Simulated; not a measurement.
# The stack of 1T-HfS2 under 2H-NbSeTe, upper layer turned by 180° between two gates

How do the bands of the stack of 1T-HfS2 under 2H-NbSeTe, upper layer turned by 180° follow a displacement field between two gates?

Main program and level: unnamed code; plane-wave DFT, PBEsol-D3(BJ), built-in PAW, in the first sound run; inputs show where later runs differ.

Most raw output is cut from this account.

### 1. The structure

The cell holds 6 atoms: 2 S, 1 Hf, 1 Te, 1 Nb and 1 Se. Cell: a = 3.663 Å, b = 3.663 Å, c = 50.953 Å, α = 90.0°, β = 90.0°, γ = 120.0°. Regions: layer 1: 1T-HfS2, 3 atoms (2 S and 1 Hf); layer 2: 2H-NbSeTe, 3 atoms (1 Te, 1 Nb and 1 Se). Vacuum lies along c.

### 2. Relaxing the slab

The starting cell is a guess, so the in-plane lattice and the atoms are relaxed first, with the slab cut off from its images along the normal.

Input file input.yaml:

```yaml
crystal:
  lattice:
    - [3.662716, 0.0, 0.0]
    - [-1.831358, 3.1720051028, 0.0]
    - [0.0, 0.0, 50.9526572022]
  atoms:
    - { symbol: S, position: [0.6666666667, 0.3333333333, 0.4023342673] }
    - { symbol: Hf, position: [0.0, 0.0, 0.4338552847] }
    - { symbol: S, position: [0.3333333333, 0.6666666667, 0.4653763021] }
    - { symbol: Te, position: [0.0, 0.0, 0.5271983968] }
    - { symbol: Nb, position: [0.3333333333, 0.6666666667, 0.5651732103], spin: 1.0 }
    - { symbol: Se, position: [0.0, 0.0, 0.5976657327] }
  periodic: [true, true, false]
magnetization:
  spin_polarized: true
kpoints:
  mp_grid: { grid: [12, 12, 1] }
hamiltonian:
  xc: pbesol
  dispersion: d3bj
scf:
  occupations: { method: fermi_dirac, width: 0.05 }
  convergence: { dr2_threshold: 1.0e-09 }
relax:
  f_tol: 0.004
  max_steps: 90
  cell: {}
output:
  write_potential: true
  write_density: true
  volumetric_format: npy
```

The run is started by

```bash
$ dft run input.yaml --threads 4 --pin off --max-ram 12288MiB --backend cpu --events-out ev --progress --plain --runs-dir out
```

Elapsed: 7.4 min, on 4 threads of Arm Neoverse V1, shared host; peak memory 1.7 GiB; 29 min of CPU time.

The steps of the relaxation:

```csv
step,energy less that of the first step (eV),largest force component (eV/Å),volume (Å³)
1,0.0000,2.0543,591.98
2,-0.6289,0.2331,576.22
3,-0.7760,0.2396,547.33
4,-0.7679,0.1838,547.15
5,-0.7813,0.0192,546.49
6,-0.7815,0.0052,546.18
7,-0.7815,0.0007,546.30
8*,-0.7800,0.0008,546.30
```

Relaxation steps marked * repeat the geometry before them on a plane-wave basis chosen anew for their cell, so energy and pressure can jump there. Relaxation step 4 was tried and not accepted.

The run keeps the 6 symmetry operations that it works with, so distortions that break them were not tested.

```csv
cell as run,before,after,change
a (Å),3.663,3.519,-3.9 %
b (Å),3.663,3.519,-3.9 %
```

The atoms that moved most (Å, along periodic axes as changes of fractional coordinates times the final cell, across vacuum about the mean position):

```csv
atom,dx,dy,dz,length
S1,0.000,0.000,0.314,0.314
Se6,0.000,0.000,-0.244,0.244
Hf2,0.000,0.000,0.182,0.182
Nb5,0.000,0.000,-0.170,0.170
Te4,0.000,0.000,-0.139,0.139
S3,0.000,0.000,0.058,0.058
```

The relaxed structure:

```xyz
6
Lattice="3.5186 0.0000 0.0000 -1.7593 3.0472 0.0000 0.0000 0.0000 50.9527" Properties=species:S:1:pos:R:3
S     1.7593    1.0157   20.8136
Hf    0.0000    0.0000   22.2884
S     0.0000    2.0314   23.7700
Te    0.0000    0.0000   26.7229
Nb    0.0000    2.0314   28.6270
Se    0.0000    0.0000   30.2083
```

Numbers from this step:

| Item | Value |
| --- | --- |
| energy at zero smearing | -34197.5554 eV |

The lattice constant a goes from 3.663 to 3.519 Å.

### 3. Gated layer, displacement field 0, start network

The slab is cut off from its images along the normal. Two sheets of opposite charge stand for the gates, so the stack stays neutral in a displacement field; barriers ahead of the sheets keep electrons from leaking to them. The uncharged case sets the zero.

The cell differs from the one that the last finished run ended in (c 50.953 → 49.395 Å).

Input file input.yaml:

```yaml
crystal:
  lattice:
    - [3.5185638657, 0.0, 0.0]
    - [-1.7592819328, 3.0471656925, 0.0]
    - [0.0, 0.0, 49.3947360553]
  atoms:
    - { symbol: S, position: [0.6666666667, 0.3333333333, 0.4049014449] }
    - { symbol: Hf, position: [0.0, 0.0, 0.4347597288] }
    - { symbol: S, position: [0.3333333333, 0.6666666667, 0.4647537002] }
    - { symbol: Te, position: [0.0, 0.0, 0.524536709] }
    - { symbol: Nb, position: [0.3333333333, 0.6666666667, 0.5630847427] }
    - { symbol: Se, position: [0.0, 0.0, 0.5950985551] }
  periodic: [true, true, false]
  symmetry: { detect: true }
kpoints:
  mp_grid: { grid: [24, 24, 1] }
  band_path:
    path: [[0, 0, 0], [0.5, 0, 0], [0.33333333, 0.33333333, 0], [0, 0, 0]]
    npoints: 16
hamiltonian:
  xc: pbesol
  dispersion: d3bj
scf:
  occupations: { method: fermi_dirac, width: 0.05 }
  convergence: { dr2_threshold: 1.0e-10 }
output:
  forces: true
  eigenvalues: true
  dos: { projected: true, e_range: [-3, 3], de: 0.01 }
  write_potential: true
  write_density: true
  volumetric_format: npy
  elf: true
external_charges:
  - { charge: 0, barrier: 10, axis: 3, height: 31.895, sigma: 0.25 }
  - { charge: 0, barrier: 10, axis: 3, height: 17.5, sigma: 0.25 }
```

Wall time 2 min (4 threads); peak memory 1.9 GiB.

Numbers from this step:

- energy at zero smearing: -34197.4882 eV
- potential beyond the upper barrier and gate, less the barrier, from the Fermi level: 5.090 eV

Running mean over a fixed 2.6 Å (it still follows the layers) of the planar mean; beyond a gate it holds the 10 eV model barrier. The electron's electrostatic potential energy less the Fermi level by z:

```csv
z (Å),electron's electrostatic potential energy less the Fermi level (eV)
4,15.2
6,15.2
8,15.2
10,15.2
12,15.2
14,15.2
16,15.1
18,7.79
20,-4.20
22,-8.36
24,-0.435
26,-2.27
28,-8.46
30,-0.190
32,10.4
34,15.1
36,15.1
38,15.1
40,15.1
42,15.1
44,15.1
```

The density of states has structure finer than the step of the table below, so its rows give means over 0.1 eV, whole bins alone (the curve runs from -3 to 1.99 eV). Peaks (eV: height): -2.61: 7.34, -2.40: 9.65, -2.34: 8.34, -2.11: 8.68, -1.92: 8.52, -1.38: 8.56, -0.07: 5.61.

Density of states against energy, zero at the Fermi level; means over each step:

energy (eV), density of states (states/eV a cell) and a bar from the least value:
```
     -2.9       3.27 ##########
     -2.8       2.55 #######
     -2.7       3.81 #############
     -2.6       6.49 ##########################
     -2.5       5.63 ######################
     -2.4       7.40 ##############################
     -2.3       7.09 #############################
     -2.2       5.33 ####################
     -2.1       5.88 #######################
     -2.0       5.30 ####################
     -1.9       6.19 ########################
     -1.8       2.64 #######
     -1.7       2.33 ######
     -1.6       2.41 ######
     -1.5       2.92 #########
     -1.4       6.42 #########################
     -1.3       5.31 ####################
     -1.2       4.25 ###############
     -1.1       4.12 ##############
     -1.0       3.58 ############
     -0.9       2.99 #########
     -0.8       2.70 ########
     -0.7       3.24 ##########
     -0.6       2.21 #####
     -0.5       2.02 ####
     -0.4       1.46 ##
     -0.3       1.40 #
     -0.2       1.95 ####
     -0.1       3.91 #############
      0.0       3.90 #############
      0.1       3.20 ##########
      0.2       2.89 ########
      0.3       2.37 ######
      0.4       1.81 ###
      0.5       1.70 ###
      0.6       1.29 #
      0.7       1.13 
      0.8       1.20 
      0.9       1.28 #
      1.0       1.39 #
      1.1       1.54 ##
      1.2       2.40 ######
      1.3       2.45 ######
      1.4       1.12 
      1.5       1.25 #
      1.6       1.19 
      1.7       2.13 #####
      1.8       2.03 ####
      1.9       2.40 ######
```

Projected DOS per atom over height of the atomic layer and energy from the Fermi level. Layers: S Hf S Te Nb Se from below.

Ten even steps from '0' (0.00 states/eV) to '9' (2.23 states/eV), each cell a mean:
```
040030
040000
040000
070000
040000
030000
030010
020051
010192
000182
000231
000441
000541
101633
102945
303211
303111
515154
616344
515457
413235
312112
```
Columns: height of the atomic layer (Å) from 20 to 29.4 (not evenly spaced); rows upwards: energy from the Fermi level (eV) from -2.98 to 1.97.

The electronic bands at the labelled points (eV, zero at the Fermi level):

```csv
point,band 38,band 39,band 40,band 41,band 42,band 43,band 44,band 45
Γ,-0.77,-0.77,-0.42,-0.42,0.58,1.19,1.19,1.83
halfway,-1.75,-1.61,-1.01,-0.72,-0.15,0.62,2.16,2.50
M,-2.37,-1.86,-1.41,-0.39,-0.34,0.07,2.38,2.65
halfway,-2.62,-2.41,-1.94,-1.37,0.16,1.04,2.22,2.84
K,-2.93,-2.75,-2.41,-1.47,0.39,1.81,2.12,2.51
halfway,-2.39,-1.65,-1.27,-0.82,-0.04,1.37,1.62,2.12
Γ,-0.77,-0.77,-0.42,-0.42,0.58,1.19,1.19,1.83
```

Force by atom:

```csv
atom,x (eV/Å),y (eV/Å),z (eV/Å),size
S1,0.000,0.000,0.079,0.079
Hf2,0.000,0.000,0.009,0.009
S3,0.000,0.000,-0.001,0.001
Te4,0.000,0.000,-0.003,0.003
Nb5,0.000,0.000,0.001,0.001
Se6,0.000,0.000,-0.123,0.123
```

ELF in the ca plane at fractional y = 1.000, with atoms of Hf and Te and Se within 0.2 Å of it. It is the smooth field of the valence electrons, not physical close to the nuclei.

Values, 5 rows by 16 columns, each cell a mean:
```
0.11 0.19 0.71 0.44 0.16 0.28 0.50 0.23 0.41 0.47 0.57 0.82 0.53 0.04 0.00 0.00
0.51 0.61 0.23 0.37 0.63 0.17 0.48 0.51 0.30 0.25 0.60 0.52 0.16 0.01 0.00 0.00
0.67 0.77 0.33 0.56 0.77 0.22 0.18 0.33 0.18 0.19 0.24 0.13 0.02 0.00 0.00 0.00
0.39 0.48 0.31 0.32 0.50 0.18 0.57 0.50 0.36 0.32 0.70 0.68 0.27 0.01 0.00 0.00
0.06 0.15 0.77 0.50 0.09 0.32 0.44 0.17 0.40 0.48 0.44 0.81 0.58 0.04 0.00 0.00
```
Columns run along c (16.0 Å, from fractional 0.38 to 0.71 of the cell), rows up along a (3.5 Å). Atoms in or near the plane, at fractional coordinates: Hf at (0.43, 0.00), Te at (0.52, 0.00), Se at (0.60, 0.00).

Electrostatic potential energy in the ca plane at fractional y = 1.000, with atoms of Hf and Te and Se within 0.2 Å of it. With pseudopotentials it is smooth inside the atoms' cores, unlike the true potential.

Ten even steps from '0' (-39 eV) to '9' (10 eV), each cell a mean:
```
99999999999999877777651000046777763799536775
99999999999999877777764100256777764344356666
99999999999999877777666544566777776544566666
99999999999999877776666666666677777777765445
99999999999999877776666666666677777777765445
99999999999999877777666656666677777666666556
99999999999999877777765322466777776333466666
99999999999999877777752000146777763588346776
99999999999999877777651000036777763899736775
```
Columns run along c (16.0 Å, from fractional 0.26 to 0.58 of the cell; values clipped at the 3rd and 97th percentile), rows up along a (3.5 Å). Atoms in or near the plane, at fractional coordinates: Hf at (0.43, 0.00), Te at (0.52, 0.00).

Valence density in the ca plane at fractional y = 1.000, with atoms of Hf and Te and Se within 0.2 Å of it. It is the smooth field of the valence electrons, not physical close to the nuclei.

Values in e/Å³, 5 rows by 16 columns, each cell a mean:
```
 0  0  0  0  4 10  0  0  0  6  1  0  3  6  0  0
 0  0  0  0  0  0  0  0  0  0  0  0  0  0  0  0
 0  0  0  0  0  0  0  0  0  0  0  0  0  0  0  0
 0  0  0  0  1  1  0  0  0  1  0  0  1  1  0  0
 0  0  0  0  6 15  0  0  1  9  2  0  6 11  0  0
```
Columns run along c (16.0 Å, from fractional 0.33 to 0.66 of the cell), rows up along a (3.5 Å). Atoms in or near the plane, at fractional coordinates: Hf at (0.43, 0.00), Te at (0.52, 0.00), Se at (0.60, 0.00).

There is no gap.

### 4. Gated layer, displacement field 1.81 V/nm

input.yaml: that of step 3 with these lines changed.

```diff
@@ -28,3 +28,2 @@
   eigenvalues: true
-  dos: { projected: true, e_range: [-3, 3], de: 0.01 }
   write_potential: true
@@ -32,5 +31,6 @@
   volumetric_format: npy
-  elf: true
 external_charges:
   - { charge: 0, barrier: 10, axis: 3, height: 31.895, sigma: 0.25 }
+  - { charge: -0.010722, axis: 3, height: 33.395, sigma: 0.33 }
   - { charge: 0, barrier: 10, axis: 3, height: 17.5, sigma: 0.25 }
+  - { charge: 0.010722, axis: 3, height: 16.0, sigma: 0.33 }
```

The job ended after 2.1 min (4 threads; peak memory 1.7 GiB; 8.4 min of CPU time).

This step gave:

- energy at zero smearing: -34197.4835 eV
- potential beyond the upper barrier and gate, less the barrier, from the Fermi level: 5.631 eV

Electronic bands along the path, in eV, zero at the Fermi level:

```csv
point,band 38,band 39,band 40,band 41,band 42,band 43,band 44,band 45
Γ,-0.81,-0.81,-0.42,-0.42,0.60,1.16,1.16,1.80
halfway,-1.78,-1.64,-1.02,-0.72,-0.15,0.58,2.15,2.49
M,-2.40,-1.90,-1.41,-0.39,-0.33,0.04,2.38,2.65
halfway,-2.64,-2.43,-1.94,-1.37,0.16,1.01,2.22,2.84
K,-2.98,-2.76,-2.41,-1.46,0.39,1.81,2.09,2.49
halfway,-2.40,-1.68,-1.28,-0.82,-0.03,1.34,1.59,2.11
Γ,-0.81,-0.81,-0.42,-0.42,0.60,1.16,1.16,1.80
```

Force by atom:

```csv
atom,x (eV/Å),y (eV/Å),z (eV/Å),size
S1,0.000,0.000,0.051,0.051
Hf2,0.000,0.000,0.052,0.052
S3,0.000,0.000,-0.013,0.013
Te4,0.000,0.000,-0.012,0.012
Nb5,0.000,0.000,0.025,0.025
Se6,0.000,0.000,-0.131,0.131
```

There is no gap.

Of the bands kept, 1 crosses the Fermi level on this path.

### 5. Gated layer, displacement field -1.81 V/nm

input.yaml: that of step 4 with these lines changed.

```diff
@@ -33,4 +33,4 @@
   - { charge: 0, barrier: 10, axis: 3, height: 31.895, sigma: 0.25 }
-  - { charge: -0.010722, axis: 3, height: 33.395, sigma: 0.33 }
+  - { charge: 0.010722, axis: 3, height: 33.395, sigma: 0.33 }
   - { charge: 0, barrier: 10, axis: 3, height: 17.5, sigma: 0.25 }
-  - { charge: 0.010722, axis: 3, height: 16.0, sigma: 0.33 }
+  - { charge: -0.010722, axis: 3, height: 16.0, sigma: 0.33 }
```

Run time: 2.1 min. Hardware: 4 threads; peak memory 1.7 GiB; 8.2 min of CPU time.

Electronic bands along the path, in eV, zero at the Fermi level:

```csv
point,band 38,band 39,band 40,band 41,band 42,band 43,band 44,band 45
Γ,-0.73,-0.73,-0.42,-0.42,0.57,1.23,1.23,1.88
halfway,-1.70,-1.57,-1.00,-0.72,-0.16,0.66,2.16,2.52
M,-2.32,-1.82,-1.41,-0.39,-0.34,0.11,2.39,2.66
halfway,-2.59,-2.39,-1.94,-1.37,0.16,1.08,2.22,2.84
K,-2.86,-2.74,-2.40,-1.46,0.40,1.82,2.16,2.53
halfway,-2.38,-1.61,-1.26,-0.82,-0.04,1.41,1.66,2.13
Γ,-0.73,-0.73,-0.42,-0.42,0.57,1.23,1.23,1.88
```

There is no gap.

Of the bands kept, 1 crosses the Fermi level on this path.

### 6. Gated layer, displacement field 3.62 V/nm

input.yaml: that of step 5 with these lines changed.

```diff
@@ -33,4 +33,4 @@
   - { charge: 0, barrier: 10, axis: 3, height: 31.895, sigma: 0.25 }
-  - { charge: 0.010722, axis: 3, height: 33.395, sigma: 0.33 }
+  - { charge: -0.021443, axis: 3, height: 33.395, sigma: 0.33 }
   - { charge: 0, barrier: 10, axis: 3, height: 17.5, sigma: 0.25 }
-  - { charge: -0.010722, axis: 3, height: 16.0, sigma: 0.33 }
+  - { charge: 0.021443, axis: 3, height: 16.0, sigma: 0.33 }
```

Wall time 2.1 min (4 threads); peak memory 1.7 GiB; 8.4 min of CPU time.

There is no gap.

### 7. Gated layer, displacement field -3.62 V/nm

input.yaml: that of step 6 with these lines changed.

```diff
@@ -28,2 +28,3 @@
   eigenvalues: true
+  dos: { projected: true, e_range: [-3, 3], de: 0.01 }
   write_potential: true
@@ -31,6 +32,7 @@
   volumetric_format: npy
+  elf: true
 external_charges:
   - { charge: 0, barrier: 10, axis: 3, height: 31.895, sigma: 0.25 }
-  - { charge: -0.021443, axis: 3, height: 33.395, sigma: 0.33 }
+  - { charge: 0.021443, axis: 3, height: 33.395, sigma: 0.33 }
   - { charge: 0, barrier: 10, axis: 3, height: 17.5, sigma: 0.25 }
-  - { charge: 0.021443, axis: 3, height: 16.0, sigma: 0.33 }
+  - { charge: -0.021443, axis: 3, height: 16.0, sigma: 0.33 }
```

Wall time 2.2 min (4 threads); peak memory 1.9 GiB.

There is no gap.

### 8. Gated layer, displacement field 5.43 V/nm

input.yaml: that of step 7 with these lines changed.

```diff
@@ -35,4 +35,4 @@
   - { charge: 0, barrier: 10, axis: 3, height: 31.895, sigma: 0.25 }
-  - { charge: 0.021443, axis: 3, height: 33.395, sigma: 0.33 }
+  - { charge: -0.032165, axis: 3, height: 33.395, sigma: 0.33 }
   - { charge: 0, barrier: 10, axis: 3, height: 17.5, sigma: 0.25 }
-  - { charge: -0.021443, axis: 3, height: 16.0, sigma: 0.33 }
+  - { charge: 0.032165, axis: 3, height: 16.0, sigma: 0.33 }
```

Run time: 2.1 min. Hardware: 4 threads; peak memory 1.9 GiB; 8.5 min of CPU time.

Running mean over a fixed 2.6 Å (it still follows the layers) of the planar mean; beyond a gate it holds the 10 eV model barrier. Electron's electrostatic potential energy less the Fermi level against z:

z (Å), electron's electrostatic potential energy less the Fermi level (eV) and a bar from the least value:
```
        4       13.5 ##########################
        5       13.5 ##########################
        6       13.5 ##########################
        7       13.5 ##########################
        8       13.5 ##########################
        9       13.5 ##########################
       10       13.5 ##########################
       11       13.5 ##########################
       12       13.5 ##########################
       13       13.5 ##########################
       14       13.5 ##########################
       15       13.5 ##########################
       16       13.5 ##########################
       17       10.9 #######################
       18        7.1 ###################
       19        0.7 ###########
       20       -4.3 #####
       21       -8.5 
       22       -8.4 
       23       -4.1 #####
       24       -0.5 ##########
       25        0.8 ###########
       26       -2.3 #######
       27       -7.0 ##
       28       -8.5 
       29       -6.1 ###
       30       -0.1 ##########
       31        5.3 ################
       32       11.3 ########################
       33       15.5 #############################
       34       16.7 ##############################
       35       16.7 ##############################
       36       16.7 ##############################
       37       16.7 ##############################
       38       16.7 ##############################
       39       16.7 ##############################
       40       16.7 ##############################
       41       16.7 ##############################
       42       16.7 ##############################
       43       16.7 ##############################
       44       16.7 ##############################
       45       16.7 ##############################
```

There is no gap.

### 9. The series together

This step: plane-wave DFT, PBEsol-D3(BJ), built-in PAW; response to a displacement field between two gates.

The potential behind each gate is read from every run and counted from the uncharged case.

This step gave:

- electrostatic distance between the gates: 6.307 Å
- geometric distance between the gates: 17.39 Å

Electron's potential behind the upper gate less behind the lower, less the value without field. The step of the electron's potential energy between the gates by displacement field D/eps0:

```csv
displacement field D/eps0 (V/nm),step of the electron's potential energy between the gates (eV)
-3.62,-2.32
-1.81,-1.15
0.00,0
1.81,1.14
3.62,2.27
5.43,3.39
```

By hand: 5.43 V/nm over the 17.39 Å between the sheets would give 9.44 V in vacuum; the run has 3.39 V, as over 6.24 Å.

(Continued in part 2 of 2.)

[Logs are printed without paths, hosts, clocks, repeated set-up lines and the standing remarks that a program may print on its own settings, such as how far it seeks lower states.]

[Hosts, paths, dates, database ids (printed as entryN), source tags and the programs' standing remarks are cut or masked in the printed files.]

[Maps of the electrostatic potential energy from the program leave out the sawtooth potential of an applied field or a dipole correction, so their vacuum need not be flat; planar profiles and work functions include it.]
